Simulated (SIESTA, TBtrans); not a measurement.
# Transport through 17 atomic layers of Si(001), Si-terminated, between Fe(100) leads (relaxed at zero bias, lead layers held), part 2 of 3

A study of how the conductance of 17 atomic layers of Si(001), Si-terminated, between Fe(100) leads (relaxed at zero bias, lead layers held) changes with the level of theory. The current runs along the third cell vector; the first and last atoms are layers of the leads.

SIESTA 5.4.2 and TBtrans 5.4.2; PBE, numerical atomic orbitals (DZP), PseudoDojo norm-conserving files converted to PSML; other levels are named step by step (the session's first sound run).

So far. Step 2 (Relaxing the channel): The path lists 9 of the run's 10 geometries; the energy of the last one is missing from the table. From the first geometry to the last the energy changes by -0.388 eV. Step 3 (One principal layer of the lead): SIESTA lists orbital radii in bohr. The longest on the lead's atoms, 6.58 bohr, is 3.48 Å, so two such orbitals overlap up to 6.96 Å; the nearest atoms of layers two apart are 10.11 Å apart.

## (4) The junction at zero bias, case PBE, DZP, periodic

This step: PBE, numerical atomic orbitals (DZP), PseudoDojo norm-conserving files converted to PSML; periodic run of the junction (SIESTA 5.4.2).

System of this step: 17 atomic layers of Si(001), Si-terminated, between Fe(100) leads as built, then relaxed. The cell holds 51 atoms: 34 Fe and 17 Si. Cell: a = 4.002 Å, b = 4.002 Å, c = 46.866 Å, α = 90.0°, β = 90.0°, γ = 90.0°. Regions: left electrode layer, 12 atoms (12 Fe); scattering region, 27 atoms (10 Fe and 17 Si); right electrode layer, 12 atoms (12 Fe). The structure's axis is c.

The junction runs as a periodic cell, and its Hamiltonian is saved for the transmission.

File DEV.fdf:

```
SystemLabel DEV
NumberOfAtoms 51
NumberOfSpecies 2
%block ChemicalSpeciesLabel
  1 26 Fe
  2 14 Si
%endblock ChemicalSpeciesLabel
LatticeConstant 1.0 Ang
%block LatticeVectors
  4.002224 0.000000 0.000000
  0.000000 4.002224 0.000000
  0.000000 0.000000 46.866281
%endblock LatticeVectors
AtomicCoordinatesFormat Ang
%block AtomicCoordinatesAndAtomicSpecies
  0.000000 0.000000 0.707500 1
  2.001112 2.001112 0.707500 1
  2.001112 0.000000 2.122500 1
  0.000000 2.001112 2.122500 1
  0.000000 0.000000 3.537500 1
  2.001112 2.001112 3.537500 1
  2.001112 0.000000 4.952500 1
  0.000000 2.001112 4.952500 1
  0.000000 0.000000 6.367500 1
  2.001112 2.001112 6.367500 1
  2.001112 0.000000 7.782500 1
  0.000000 2.001112 7.782500 1
  0.000000 -0.000000 9.244639 1
  2.001112 2.001112 9.235436 1
  2.001112 0.000000 10.718570 1
  0.000000 2.001112 10.639134 1
  -0.000000 0.000000 11.959193 2
  2.001112 0.000000 13.358325 2
  2.001112 2.001112 14.707941 2
  -0.000000 2.001112 16.065991 2
  0.000000 -0.000000 17.409601 2
  2.001112 -0.000000 18.745796 2
  2.001112 2.001112 20.074273 2
  0.000000 2.001112 21.400584 2
  0.000000 -0.000000 22.725937 2
  2.001112 0.000000 24.051276 2
  2.001112 2.001112 25.377590 2
  -0.000000 2.001112 26.706068 2
  0.000000 0.000000 28.042304 2
  2.001112 0.000000 29.385870 2
  2.001112 2.001112 30.743716 2
  -0.000000 2.001112 32.092838 2
  0.000000 0.000000 33.491993 2
  2.001112 -0.000000 34.810075 1
  0.000000 2.001112 34.720531 1
  0.000000 0.000000 36.191978 1
  2.001112 2.001112 36.208863 1
  2.001112 0.000000 37.634129 1
  -0.000000 2.001112 37.639972 1
  0.000000 0.000000 39.083781 1
  2.001112 2.001112 39.083781 1
  2.001112 0.000000 40.498781 1
  0.000000 2.001112 40.498781 1
  0.000000 0.000000 41.913781 1
  2.001112 2.001112 41.913781 1
  2.001112 0.000000 43.328781 1
  0.000000 2.001112 43.328781 1
  0.000000 0.000000 44.743781 1
  2.001112 2.001112 44.743781 1
  2.001112 0.000000 46.158781 1
  0.000000 2.001112 46.158781 1
%endblock AtomicCoordinatesAndAtomicSpecies
%block DM.InitSpin
  1 2.50
  2 2.50
  3 2.50
  4 2.50
  5 2.50
  6 2.50
  7 2.50
  8 2.50
  9 2.50
  10 2.50
  11 2.50
  12 2.50
  13 2.50
  14 2.50
  15 2.50
  16 2.50
  34 2.50
  35 2.50
  36 2.50
  37 2.50
  38 2.50
  39 2.50
  40 2.50
  41 2.50
  42 2.50
  43 2.50
  44 2.50
  45 2.50
  46 2.50
  47 2.50
  48 2.50
  49 2.50
  50 2.50
  51 2.50
%endblock DM.InitSpin
XC.Functional GGA
XC.Authors PBE
PAO.BasisSize DZP
PAO.EnergyShift 0.01 Ry
PAO.SplitNorm 0.15
Mesh.Cutoff 300 Ry
ElectronicTemperature 300 K
Spin polarized
MaxSCFIterations 200
SCF.MustConverge true
SCF.DM.Tolerance 0.0001
SCF.H.Tolerance 0.001 eV
SCF.Mixer.Method Pulay
SCF.Mixer.Weight 0.05
SCF.Mixer.History 10
WriteMullikenPop 1
%block kgrid.MonkhorstPack
  6 0 0 0.0
  0 6 0 0.0
  0 0 2 0.0
%endblock kgrid.MonkhorstPack
%block TS.Elecs
  Left
  Right
%endblock TS.Elecs
%block TS.Elec.Left
  HS ELEC.TSHS
  DM-init bulk
  chemical-potential Left
  semi-inf-direction -A3
  electrode-position 1
  bulk true
  Eta 0.0001 eV
  Out-of-core false
  tbt.Out-of-core false
%endblock TS.Elec.Left
%block TS.Elec.Right
  HS ELEC.TSHS
  DM-init bulk
  chemical-potential Right
  semi-inf-direction +A3
  electrode-position end -1
  bulk true
  Eta 0.0001 eV
  Out-of-core false
  tbt.Out-of-core false
%endblock TS.Elec.Right
%block TS.ChemPots
  Left
  Right
%endblock TS.ChemPots
%block TS.ChemPot.Left
  mu V/2
  contour.eq
    begin
      C-Left
      T-Left
    end
%endblock TS.ChemPot.Left
%block TS.Contour.C-Left
  part circle
  from -110.0 eV + V/2 to -10 kT + V/2
  points 40
  method g-legendre
%endblock TS.Contour.C-Left
%block TS.Contour.T-Left
  part tail
  from prev to inf
  points 10
  method g-fermi
%endblock TS.Contour.T-Left
%block TS.ChemPot.Right
  mu -V/2
  contour.eq
    begin
      C-Right
      T-Right
    end
%endblock TS.ChemPot.Right
%block TS.Contour.C-Right
  part circle
  from -110.0 eV - V/2 to -10 kT - V/2
  points 40
  method g-legendre
%endblock TS.Contour.C-Right
%block TS.Contour.T-Right
  part tail
  from prev to inf
  points 10
  method g-fermi
%endblock TS.Contour.T-Right
TS.Elecs.Neglect.Principal true
TS.Contours.Eq.Pole 2.5 eV
%block TS.Contours.nEq
  neq
%endblock TS.Contours.nEq
%block TS.Contour.nEq.neq
  part line
  from -|V|/2 - 5 kT to |V|/2 + 5 kT
  delta 0.02 eV
  method mid-rule
%endblock TS.Contour.nEq.neq
SaveElectrostaticPotential true
DM.UseSaveDM true
SolutionMethod diagon
TS.HS.Save true
```

Command:

```bash
> OMP_NUM_THREADS=1 mpirun -n 4 siesta DEV.fdf > periodic.scf0.out
```

Output:

```text
[set-up: chosen lines alone; mixer, timer, moment and ruler lines and repeats of a warning are left out throughout]
                           *  WELCOME TO SIESTA  *
reinit: Reading from file DEV.fdf
reinit: System Label: DEV
Semicore shell(s) with  8 electrons included in the valence for Fe
# WARNING: This information might be incomplete!
siesta: System type = bulk
initatomlists: Number of atoms, orbitals, and projectors:     51   867   918
redata: Spin configuration                          = collinear
redata: Mesh Cutoff                                 =   300.0000 Ry
redata: Max. number of SCF Iter                     =      200
Total number of electrons:   612.000000
siesta: k-grid: Number of k-points = 46
Attempting to read DM from file... Failed...
InitMesh: MESH = 48 x 48 x 500 = 1152000
InitMesh: Mesh cutoff (required, used) =   300.000   314.573 Ry
[...]
iscf     Eharris(eV)        E_KS(eV)     FreeEng(eV)     dDmax    Ef(eV) dHmax(eV)
   scf:    1  -112203.037636  -116031.804946  -116031.920182  0.734314 -2.481928297.299389
   scf:    2   537230.724137    88982.258460    88982.221468  1.596247 -8.029538**********
   scf:    3   -17294.939381  -106747.733151  -106747.877160  1.659263 -3.537301809.931031
   scf:    4  -116293.382837  -117566.060798  -117566.140921  0.777293 -3.576068112.330727
   scf:    5  -116735.899593  -117447.656540  -117447.732021  0.174829 -3.603378148.950278
   scf:    6  -117733.980310  -117757.014587  -117757.108775  0.188525 -3.655588 62.403314
   scf:    7  -117703.455440  -117805.977691  -117806.055577  0.147272 -3.900858 34.747777
   scf:    8  -117781.940307  -117808.836599  -117808.911295  0.106118 -3.994676 52.264711
   scf:    9  -117797.827166  -117848.018701  -117848.118267  0.162686 -4.120468 27.919474
   scf:   10  -117573.134443  -117748.490742  -117748.570959  0.139596 -4.353238 87.933141
   scf:   11  -117913.600110  -117851.449415  -117851.552031  0.109178 -4.459037 43.443558
   scf:   12  -117881.731891  -117880.236650  -117880.343108  0.054329 -4.480524  2.370192
[... 65 further cycles ...]
   scf:   78  -117881.093224  -117881.093208  -117881.198453  0.000244 -4.491877  0.010870
   scf:   79  -117881.093288  -117881.093245  -117881.198476  0.000699 -4.491738  0.004861
   scf:   80  -117881.093271  -117881.093258  -117881.198481  0.000342 -4.491715  0.005039
   scf:   81  -117881.093259  -117881.093259  -117881.198484  0.000062 -4.491720  0.003329
   scf:   82  -117881.093245  -117881.093252  -117881.198486  0.000179 -4.491762  0.005532
   scf:   83  -117881.093286  -117881.093268  -117881.198491  0.000440 -4.491739  0.001616
   scf:   84  -117881.093265  -117881.093266  -117881.198491  0.000050 -4.491743  0.001600
   scf:   85  -117881.093266  -117881.093266  -117881.198491  0.000020 -4.491739  0.001978
   scf:   86  -117881.093267  -117881.093267  -117881.198491  0.000020 -4.491739  0.001718
   scf:   87  -117881.093270  -117881.093268  -117881.198492  0.000052 -4.491729  0.001517
   scf:   88  -117881.093278  -117881.093273  -117881.198493  0.000128 -4.491702  0.001155
   scf:   89  -117881.093280  -117881.093276  -117881.198493  0.000096 -4.491688  0.000898
SCF Convergence by DM+H criterion
max |DM_out - DM_in|         :     0.0000963114
max |H_out - H_in|      (eV) :     0.0008984903
SCF cycle converged after 89 iterations
[...]
siesta: E_KS(eV) =          -117881.0933
[...]
Max    0.265820    constrained
[...]
[... cut ...]
[...]
siesta: Final energy (eV):
siesta:  Band Struct. =  -20359.117351
siesta:       Kinetic =   54011.651321
siesta:       Hartree = 1185279.942305
siesta:         Edftu =       0.000000
siesta:       Eso     =       0.000000
siesta:    Ext. field =       0.000000
siesta:         Exch. =  -16188.935437
siesta:         Corr. =    -977.963668
siesta:     Bulk bias =       0.000000
siesta:   Exch.-corr. =  -17166.899104
siesta:  Ion-electron =-2427667.078115
siesta:       Ion-ion = 1087661.290317
siesta:       Ekinion =       0.000000
siesta: D3 dispersion =       0.000000
siesta:         Total = -117881.093276
siesta:         Fermi =      -4.491688
[...]
WARNING: BASIS_ENTHALPY and BASIS_HARRIS_ENTHALPY files are deprecated. They will be removed in future releases.
[...]
Job completed
Job completed
```

Wall time 2 h (4 MPI ranks of Intel Xeon Platinum 8259CL at 2.50GHz (Skylake/Cascade Lake), shared host); peak memory 1.8 GiB.

This step gave:

```
free energy  : -117881.1985 eV
Fermi energy : -4.492 eV
orbitals     : 867
```

Mulliken moment by element, in μB:

```tsv
element	atoms	mean	spread (r.m.s.)	least	largest
Fe	34	2.29	0.09	2.21	2.49
Si	17	-0.02	0.06	-0.20	0.02
```

The atoms farthest from the mean of their element:

```tsv
atom	x, y, z (Å)	Mulliken moment (μB)
Fe13	0.00, 0.00, 9.24	2.49
Fe36	0.00, 0.00, 36.19	2.47
Si33	0.00, 0.00, 33.49	-0.20
Si17	0.00, 0.00, 11.96	-0.19
Fe16	0.00, 2.00, 10.64	2.46
Fe34	2.00, 0.00, 34.81	2.44
Fe14	2.00, 2.00, 9.24	2.41
Fe38	2.00, 0.00, 37.63	2.40
```

This run is periodic; the leads' self-energies come in only at the next step.

## (5) T(E) at 0 V, case PBE, DZP, periodic

This step: PBE, numerical atomic orbitals (DZP), PseudoDojo norm-conserving files converted to PSML; Hamiltonian of the periodic cell between leads' self-energies (TBtrans 5.4.2).

T(E) comes from the Green function of the saved Hamiltonian with both leads attached, energy by energy.

File TBT.fdf:

```
TS.Voltage 0 eV
TBT.HS DEV.TSHS
%block TBT.k
  8 0 0 0.0
  0 8 0 0.0
  0 0 1 0.0
%endblock TBT.k
%block TBT.Contour.line
  from -1.02 eV to 1.02 eV
  delta 0.04 eV
  method mid-rule
%endblock TBT.Contour.line
TBT.T.Bulk true
TBT.DOS.Gf true
TBT.T.Eig 3
TBT.Elecs.Eta 0.0001 eV
%include DEV.fdf
```

Command:

```bash
> OMP_NUM_THREADS=1 mpirun -n 4 tbtrans TBT.fdf > periodic.tbt0.out
```

Output:

```text
[set-up: chosen lines alone; mixer, timer, moment and ruler lines and repeats of a warning are left out throughout]
                           *  WELCOME TO TBtrans  *
reinit: Reading from file TBT.fdf
reinit: System Label: DEV
tbt: Number of transport k-points = 34
tbt: Electronic temperature (reference)             =  300.0000 K
tbt: No applied bias
tbt:           >> Electrodes <<
tbt: >> Left
tbt:   Chemical shift                               =    0.000000 eV
tbt:   Electronic temperature                       =  300.000000 K
tbt:   Electrode self-energy imaginary Eta          =  0.1000E-03 eV
tbt: >> Right
tbt:   Chemical shift                               =    0.000000 eV
tbt:   Electronic temperature                       =  300.000000 K
tbt:   Electrode self-energy imaginary Eta          =  0.1000E-03 eV
ts:              >> TBtrans contour <<
 Left principal cell is perfect!
 Right principal cell is perfect!
Region (27): [A]-device
  [ 13 -- 39 ]
  [ 1 -- 12 ]
  [ 13 -- 19 ]
  [ 40 -- 51 ]
  [ 33 -- 39 ]
Region (5): [TRI] device region
tbt: [memory] sum of electrode and sparse: 23.054 MB
tbt: Estimated file size of DEV.TBT_UP.nc: 5.785 MB
[...]
Currents (ensure entire Fermi function window):
Left -> Right, V [V] / I [A]:  0.00000     V /  0.00000     A
Left -> Right, V [V] / P [W]:  0.00000     V /  0.00000     W
[...]
tbt: Estimated file size of DEV.TBT_DN.nc: 5.785 MB
[...]
Currents (ensure entire Fermi function window):
Left -> Right, V [V] / I [A]:  0.00000     V /  0.00000     A
Left -> Right, V [V] / P [W]:  0.00000     V /  0.00000     W
```

It took 14 min on 4 MPI ranks; peak memory 0.39 GiB.

Numbers from this step:

```yaml
transmission_of_spin_up: 0.002677
transmission_of_spin_down: 0.002538
open_channels_spin_up: 4.151
open_channels_spin_down: 1.904
conductance: 0.002670 G₀
conductance_per_area: 1.29e12 S/m²
```

Each spin. Transmission against energy, zero at the Fermi level:

```tsv
energy (eV)	up	down
-1.000	0.242	0.150
-0.920	0.248	0.102
-0.800	0.166	0.0581
-0.720	0.207	0.0639
-0.600	0.151	0.0430
-0.520	0.0845	0.0531
-0.440	0.0376	0.0110
-0.320	0.0157	0.00355
-0.240	0.0107	0.00461
-0.160	0.00707	0.00187
-0.040	0.00348	0.00253
0.000	0.00268	0.00254
0.040	0.00196	0.00254
0.160	0.00948	0.0107
0.240	0.00402	0.00100
0.320	0.00417	0.00126
0.400	0.0452	0.0185
0.440	0.0160	0.0187
0.520	0.00965	0.00889
0.600	0.0363	0.0205
0.720	0.00859	0.0520
0.800	0.0171	0.0412
0.920	0.106	0.0715
1.000	0.171	0.111
```

At the mean Fermi level; k in fractions of b1, b2. Transmission by k, spin up:

```tsv
k1	k2	weight	t
-0.375	0	0.03125	0.003134
-0.25	0	0.03125	0.006543
-0.125	0	0.03125	0.003569
0	0	0.01562	0.08915
0.5	0	0.01562	0.002658
-0.375	0.125	0.03125	1.59e-5
-0.25	0.125	0.03125	1.96e-4
-0.125	0.125	0.03125	0.003674
0	0.125	0.03125	0.00396
0.125	0.125	0.03125	0.003674
0.25	0.125	0.03125	1.96e-4
0.375	0.125	0.03125	1.59e-5
0.5	0.125	0.03125	3.28e-6
-0.375	0.25	0.03125	2.40e-5
-0.25	0.25	0.03125	6.96e-4
-0.125	0.25	0.03125	5.17e-4
0	0.25	0.03125	0.00714
0.125	0.25	0.03125	5.17e-4
0.25	0.25	0.03125	6.96e-4
0.375	0.25	0.03125	2.40e-5
0.5	0.25	0.03125	9.76e-6
-0.375	0.375	0.03125	6.23e-5
-0.25	0.375	0.03125	3.12e-5
-0.125	0.375	0.03125	1.61e-5
0	0.375	0.03125	0.003202
0.125	0.375	0.03125	1.61e-5
0.25	0.375	0.03125	3.12e-5
0.375	0.375	0.03125	6.23e-5
0.5	0.375	0.03125	1.84e-4
-0.375	0.5	0.03125	1.94e-4
-0.25	0.5	0.03125	1.11e-5
-0.125	0.5	0.03125	3.45e-6
0	0.5	0.01562	0.002522
0.5	0.5	0.01562	1.61e-4
```

Mulliken DOS an atom, spin up over height of the atomic layer and energy from the Fermi level.

log10 of the mean of each cell in states/eV. Values, 12 rows by 16 columns:
```
 0.8  0.2 -0.7 -0.9 -1.0 -1.1 -1.1 -1.1 -1.1 -1.1 -1.0 -1.0 -0.9 -0.8 -0.5 -0.2
-0.1 -0.6 -1.0 -1.1 -1.2 -1.2 -1.1 -1.1 -1.1 -1.2 -1.2 -1.2 -1.1 -0.9 -0.5 -0.1
-0.2 -0.6 -1.1 -1.2 -1.3 -1.4 -1.5 -1.7 -1.6 -1.4 -1.3 -1.3 -1.2 -0.9 -0.4  0.0
-0.1 -0.5 -1.0 -1.1 -1.1 -0.9 -0.8 -0.8 -0.8 -0.9 -1.0 -1.2 -1.1 -0.7 -0.2  0.2
 0.0 -0.5 -1.0 -1.4 -1.7 -2.0 -2.2 -2.2 -2.2 -2.0 -1.8 -1.5 -1.2 -0.8 -0.1  0.4
-0.1 -0.5 -1.0 -1.4 -1.6 -1.7 -1.8 -1.8 -1.9 -1.8 -1.7 -1.4 -1.1 -0.8  0.0  0.5
 0.0 -0.5 -0.9 -1.3 -1.6 -1.9 -2.1 -2.3 -2.2 -2.0 -1.7 -1.4 -1.0 -0.7  0.1  0.5
 0.1 -0.5 -0.9 -1.3 -1.5 -1.8 -1.9 -2.0 -1.9 -1.8 -1.6 -1.3 -1.0 -0.6 -0.1  0.3
 0.4 -0.2 -0.9 -1.2 -1.4 -1.5 -1.6 -1.6 -1.6 -1.5 -1.4 -1.2 -1.0 -0.6  0.0  0.2
 0.3 -0.2 -0.8 -1.1 -1.2 -1.2 -1.1 -1.1 -1.1 -1.2 -1.2 -1.1 -0.9 -0.6  0.1  0.4
 0.3 -0.2 -0.8 -1.1 -1.1 -1.1 -1.1 -1.1 -1.1 -1.1 -1.1 -1.1 -0.9 -0.5  0.1  0.3
 0.3 -0.1 -0.8 -1.0 -1.0 -1.0 -1.0 -1.0 -1.0 -1.0 -1.0 -1.0 -0.9 -0.4  0.3  0.5
```
Columns: height of the atomic layer (Å) from 9.24 to 37.6 (not evenly spaced); rows upwards: energy from the Fermi level (eV) from -1 to 1.

At the mean Fermi level; k in fractions of b1, b2. Transmission by k, spin down:

```tsv
k1	k2	weight	t
-0.375	0	0.03125	0.001291
-0.25	0	0.03125	0.002594
-0.125	0	0.03125	0.02222
0	0	0.01562	0.004585
0.5	0	0.01562	0.009428
-0.375	0.125	0.03125	3.16e-6
-0.25	0.125	0.03125	0.00154
-0.125	0.125	0.03125	0.002635
0	0.125	0.03125	0.01926
0.125	0.125	0.03125	0.002635
0.25	0.125	0.03125	0.00154
0.375	0.125	0.03125	3.16e-6
0.5	0.125	0.03125	2.38e-5
-0.375	0.25	0.03125	1.34e-6
-0.25	0.25	0.03125	2.30e-4
-0.125	0.25	0.03125	3.39e-4
0	0.25	0.03125	0.004923
0.125	0.25	0.03125	3.39e-4
0.25	0.25	0.03125	2.30e-4
0.375	0.25	0.03125	1.34e-6
0.5	0.25	0.03125	3.01e-5
-0.375	0.375	0.03125	3.75e-7
-0.25	0.375	0.03125	2.82e-8
-0.125	0.375	0.03125	1.34e-4
0	0.375	0.03125	0.003044
0.125	0.375	0.03125	1.34e-4
0.25	0.375	0.03125	2.82e-8
0.375	0.375	0.03125	3.75e-7
0.5	0.375	0.03125	0.001864
-0.375	0.5	0.03125	0.001014
-0.25	0.5	0.03125	2.02e-5
-0.125	0.5	0.03125	3.43e-5
0	0.5	0.01562	0.0155
0.5	0.5	0.01562	7.73e-4
```

Mulliken DOS an atom, spin down over height of the atomic layer and energy from the Fermi level.

log10 of the mean of each cell in states/eV. Values, 12 rows by 16 columns:
```
 0.2 -0.5 -1.1 -1.2 -1.1 -1.1 -1.1 -1.1 -1.1 -1.1 -1.1 -1.2 -1.1 -0.7  0.3  0.7
-0.1 -0.5 -1.0 -1.2 -1.3 -1.2 -1.2 -1.2 -1.2 -1.2 -1.3 -1.2 -1.1 -0.7 -0.2  0.0
 0.0 -0.3 -0.8 -1.2 -1.4 -1.5 -1.6 -1.8 -1.6 -1.5 -1.5 -1.2 -0.9 -0.6 -0.3  0.0
 0.4 -0.1 -0.9 -1.3 -1.4 -1.2 -1.2 -1.1 -1.2 -1.2 -1.4 -1.3 -1.1 -0.7 -0.5  0.3
 0.0 -0.3 -1.0 -1.6 -1.9 -2.1 -2.1 -2.0 -2.1 -2.0 -2.0 -1.7 -1.2 -0.6 -0.3  0.0
 0.1 -0.1 -0.8 -1.3 -1.6 -1.7 -1.8 -1.7 -1.8 -1.7 -1.6 -1.4 -1.0 -0.5 -0.1  0.1
 0.4  0.1 -0.8 -1.3 -1.6 -1.8 -2.1 -2.1 -2.1 -1.8 -1.5 -1.2 -0.7 -0.2  0.2  0.2
-0.1 -0.4 -1.0 -1.5 -1.8 -2.0 -2.2 -2.3 -2.2 -2.0 -1.8 -1.5 -1.0 -0.6  0.3  0.7
 0.2 -0.4 -1.0 -1.4 -1.5 -1.6 -1.7 -1.7 -1.7 -1.6 -1.5 -1.4 -1.1 -0.6 -0.1  0.1
 0.2 -0.3 -0.9 -1.1 -1.1 -1.1 -1.1 -1.1 -1.1 -1.1 -1.1 -1.1 -1.0 -0.5  0.0  0.4
 0.3 -0.2 -0.9 -1.1 -1.2 -1.2 -1.2 -1.2 -1.2 -1.2 -1.2 -1.1 -1.0 -0.5  0.0  0.2
 0.2 -0.1 -0.8 -0.9 -0.9 -0.9 -0.9 -0.9 -0.9 -0.9 -0.9 -0.9 -0.9 -0.4  0.0  0.2
```
Columns: height of the atomic layer (Å) from 9.24 to 37.6 (not evenly spaced); rows upwards: energy from the Fermi level (eV) from -1 to 1.

Each spin. Table of open channels of the lead by energy, zero at the Fermi level:

```tsv
energy (eV)	up	down
-1.000	5.86	4.54
-0.960	5.59	4.29
-0.880	5.58	5.72
-0.840	5.21	5.47
-0.800	5.20	5.10
-0.720	4.96	5.23
-0.680	5.02	5.54
-0.640	5.02	5.47
-0.560	4.71	4.66
-0.520	4.71	3.98
-0.440	4.46	3.67
-0.400	4.28	3.73
-0.360	4.28	3.36
-0.280	4.71	2.92
-0.240	4.59	2.40
-0.200	4.46	2.40
-0.120	4.34	2.03
-0.080	4.28	2.03
-0.040	3.96	1.90
0.000	4.15	1.90
0.040	4.03	1.84
0.080	3.65	1.78
0.120	3.17	1.78
0.200	2.48	1.47
0.240	2.23	1.34
0.280	2.17	1.34
0.360	2.02	1.47
0.400	1.95	1.65
0.440	1.95	1.66
0.520	2.17	1.81
0.560	2.17	1.98
0.640	2.17	2.31
0.680	2.17	2.31
0.720	2.17	2.31
0.800	2.17	2.56
0.840	2.17	2.56
0.880	2.17	2.81
0.960	2.17	3.31
1.000	2.17	3.99
```

Each spin; device region. Density of states against energy, zero at the Fermi level; read off at these points; values in states/eV:

```tsv
energy (eV)	up	down
-1.000	23.6	14.2
-0.960	24.8	14.8
-0.880	24.5	19.3
-0.840	18.5	19.7
-0.800	20.1	15.9
-0.720	16.8	14.2
-0.680	17.3	15.7
-0.640	17.8	16.4
-0.560	20.3	19.1
-0.520	17.1	15.3
-0.440	18.8	11.7
-0.400	16.1	10.8
-0.360	13.3	10.8
-0.280	11.5	7.88
-0.240	11.1	57.9
-0.200	16.0	17.5
-0.120	17.1	25.0
-0.080	16.3	24.0
-0.040	16.6	18.4
0.000	16.5	18.4
0.040	15.7	15.8
0.080	15.9	10.1
0.120	14.0	9.72
0.200	14.5	13.1
0.240	12.8	6.84
0.280	13.1	6.73
0.360	10.6	11.8
0.400	14.9	21.4
0.440	9.21	24.2
0.520	7.74	9.89
0.560	7.14	8.73
0.640	6.64	10.1
0.680	6.28	8.62
0.720	6.26	8.52
0.800	7.02	9.55
0.840	7.73	11.4
0.880	11.8	29.7
0.920	76.2	23.2
0.960	10.8	19.7
1.000	6.75	26.1
```

The eigenchannel transmission by energy, zero at the Fermi level:

```tsv
energy (eV)	channel 1 up	channel 2 up	channel 3 up	channel 1 down	channel 2 down	channel 3 down
-1.000	0.218	0.0188	0.00562	0.137	0.0138	5.0e-6
-0.920	0.192	0.0462	0.0104	0.0819	0.0200	3.6e-6
-0.800	0.119	0.0365	0.0106	0.0429	0.0152	2.7e-6
-0.680	0.120	0.0440	0.0181	0.0601	0.0151	1.1e-5
-0.600	0.128	0.0148	0.00817	0.0302	0.0127	2.0e-5
-0.520	0.0744	0.00670	0.00345	0.0503	0.00285	7.8e-6
-0.400	0.0222	0.00320	0.00123	0.00618	3.4e-4	6.1e-6
-0.280	0.0116	0.00143	6.0e-4	0.00293	6.5e-5	6.0e-6
-0.200	0.00728	0.00100	4.0e-4	0.00369	3.6e-5	3.4e-6
-0.120	0.00495	4.7e-4	2.8e-4	0.00222	4.8e-5	3.2e-6
0.000	0.00230	2.9e-4	7.7e-5	0.00246	5.7e-5	2.3e-5
0.120	0.00716	2.1e-4	4.1e-5	9.6e-4	3.9e-5	1.6e-5
0.200	0.00488	1.9e-4	2.6e-5	0.00154	1.8e-5	1.4e-5
0.280	0.00364	1.9e-4	2.3e-5	8.2e-4	1.4e-5	1.1e-5
0.400	0.0449	3.2e-4	2.6e-7	0.0185	1.3e-5	9.3e-6
0.520	0.00927	3.8e-4	1.2e-5	0.00888	1.3e-5	4.7e-6
0.600	0.0358	4.6e-4	1.6e-5	0.0205	1.2e-5	5.4e-6
0.680	0.00737	6.3e-4	2.3e-5	0.0574	1.6e-5	9.8e-6
0.800	0.0158	0.00127	2.0e-5	0.0411	5.8e-5	2.3e-5
0.920	0.100	0.00534	1.8e-5	0.0711	2.8e-4	8.0e-5
1.000	0.132	0.0399	1.7e-5	0.109	8.6e-4	4.7e-4
```

The conductance is 0.00267 G0. The largest eigenchannels at the Fermi level pass 0.0025, 0.0023, 2.9e-4, 7.7e-5 and 5.7e-5 (means over the transverse mesh). By hand: With G0 = 2e²/h = 77.48 µS, G = 0.00267 × 77.48 µS = 0.207 µS, a resistance of 4.83 MΩ a cell. Per area that is a resistance of 0.774 Ω µm². The largest transmission for spin up lies at normal incidence, 0.089. The largest transmission for spin down lies at k = (-0.12, 0.00), 0.022.

[end of part 2 of 3]

[Logs are printed without paths, hosts, clocks, repeated set-up lines and the standing remarks that a program may print on its own settings, such as how far it seeks lower states.]

[Hosts, paths, dates, database ids (printed as entryN), source tags and the programs' standing remarks are cut or masked in the printed files.]

[The hand estimate by Mott's formula is printed only where it lies within 25 % of the full integral.]
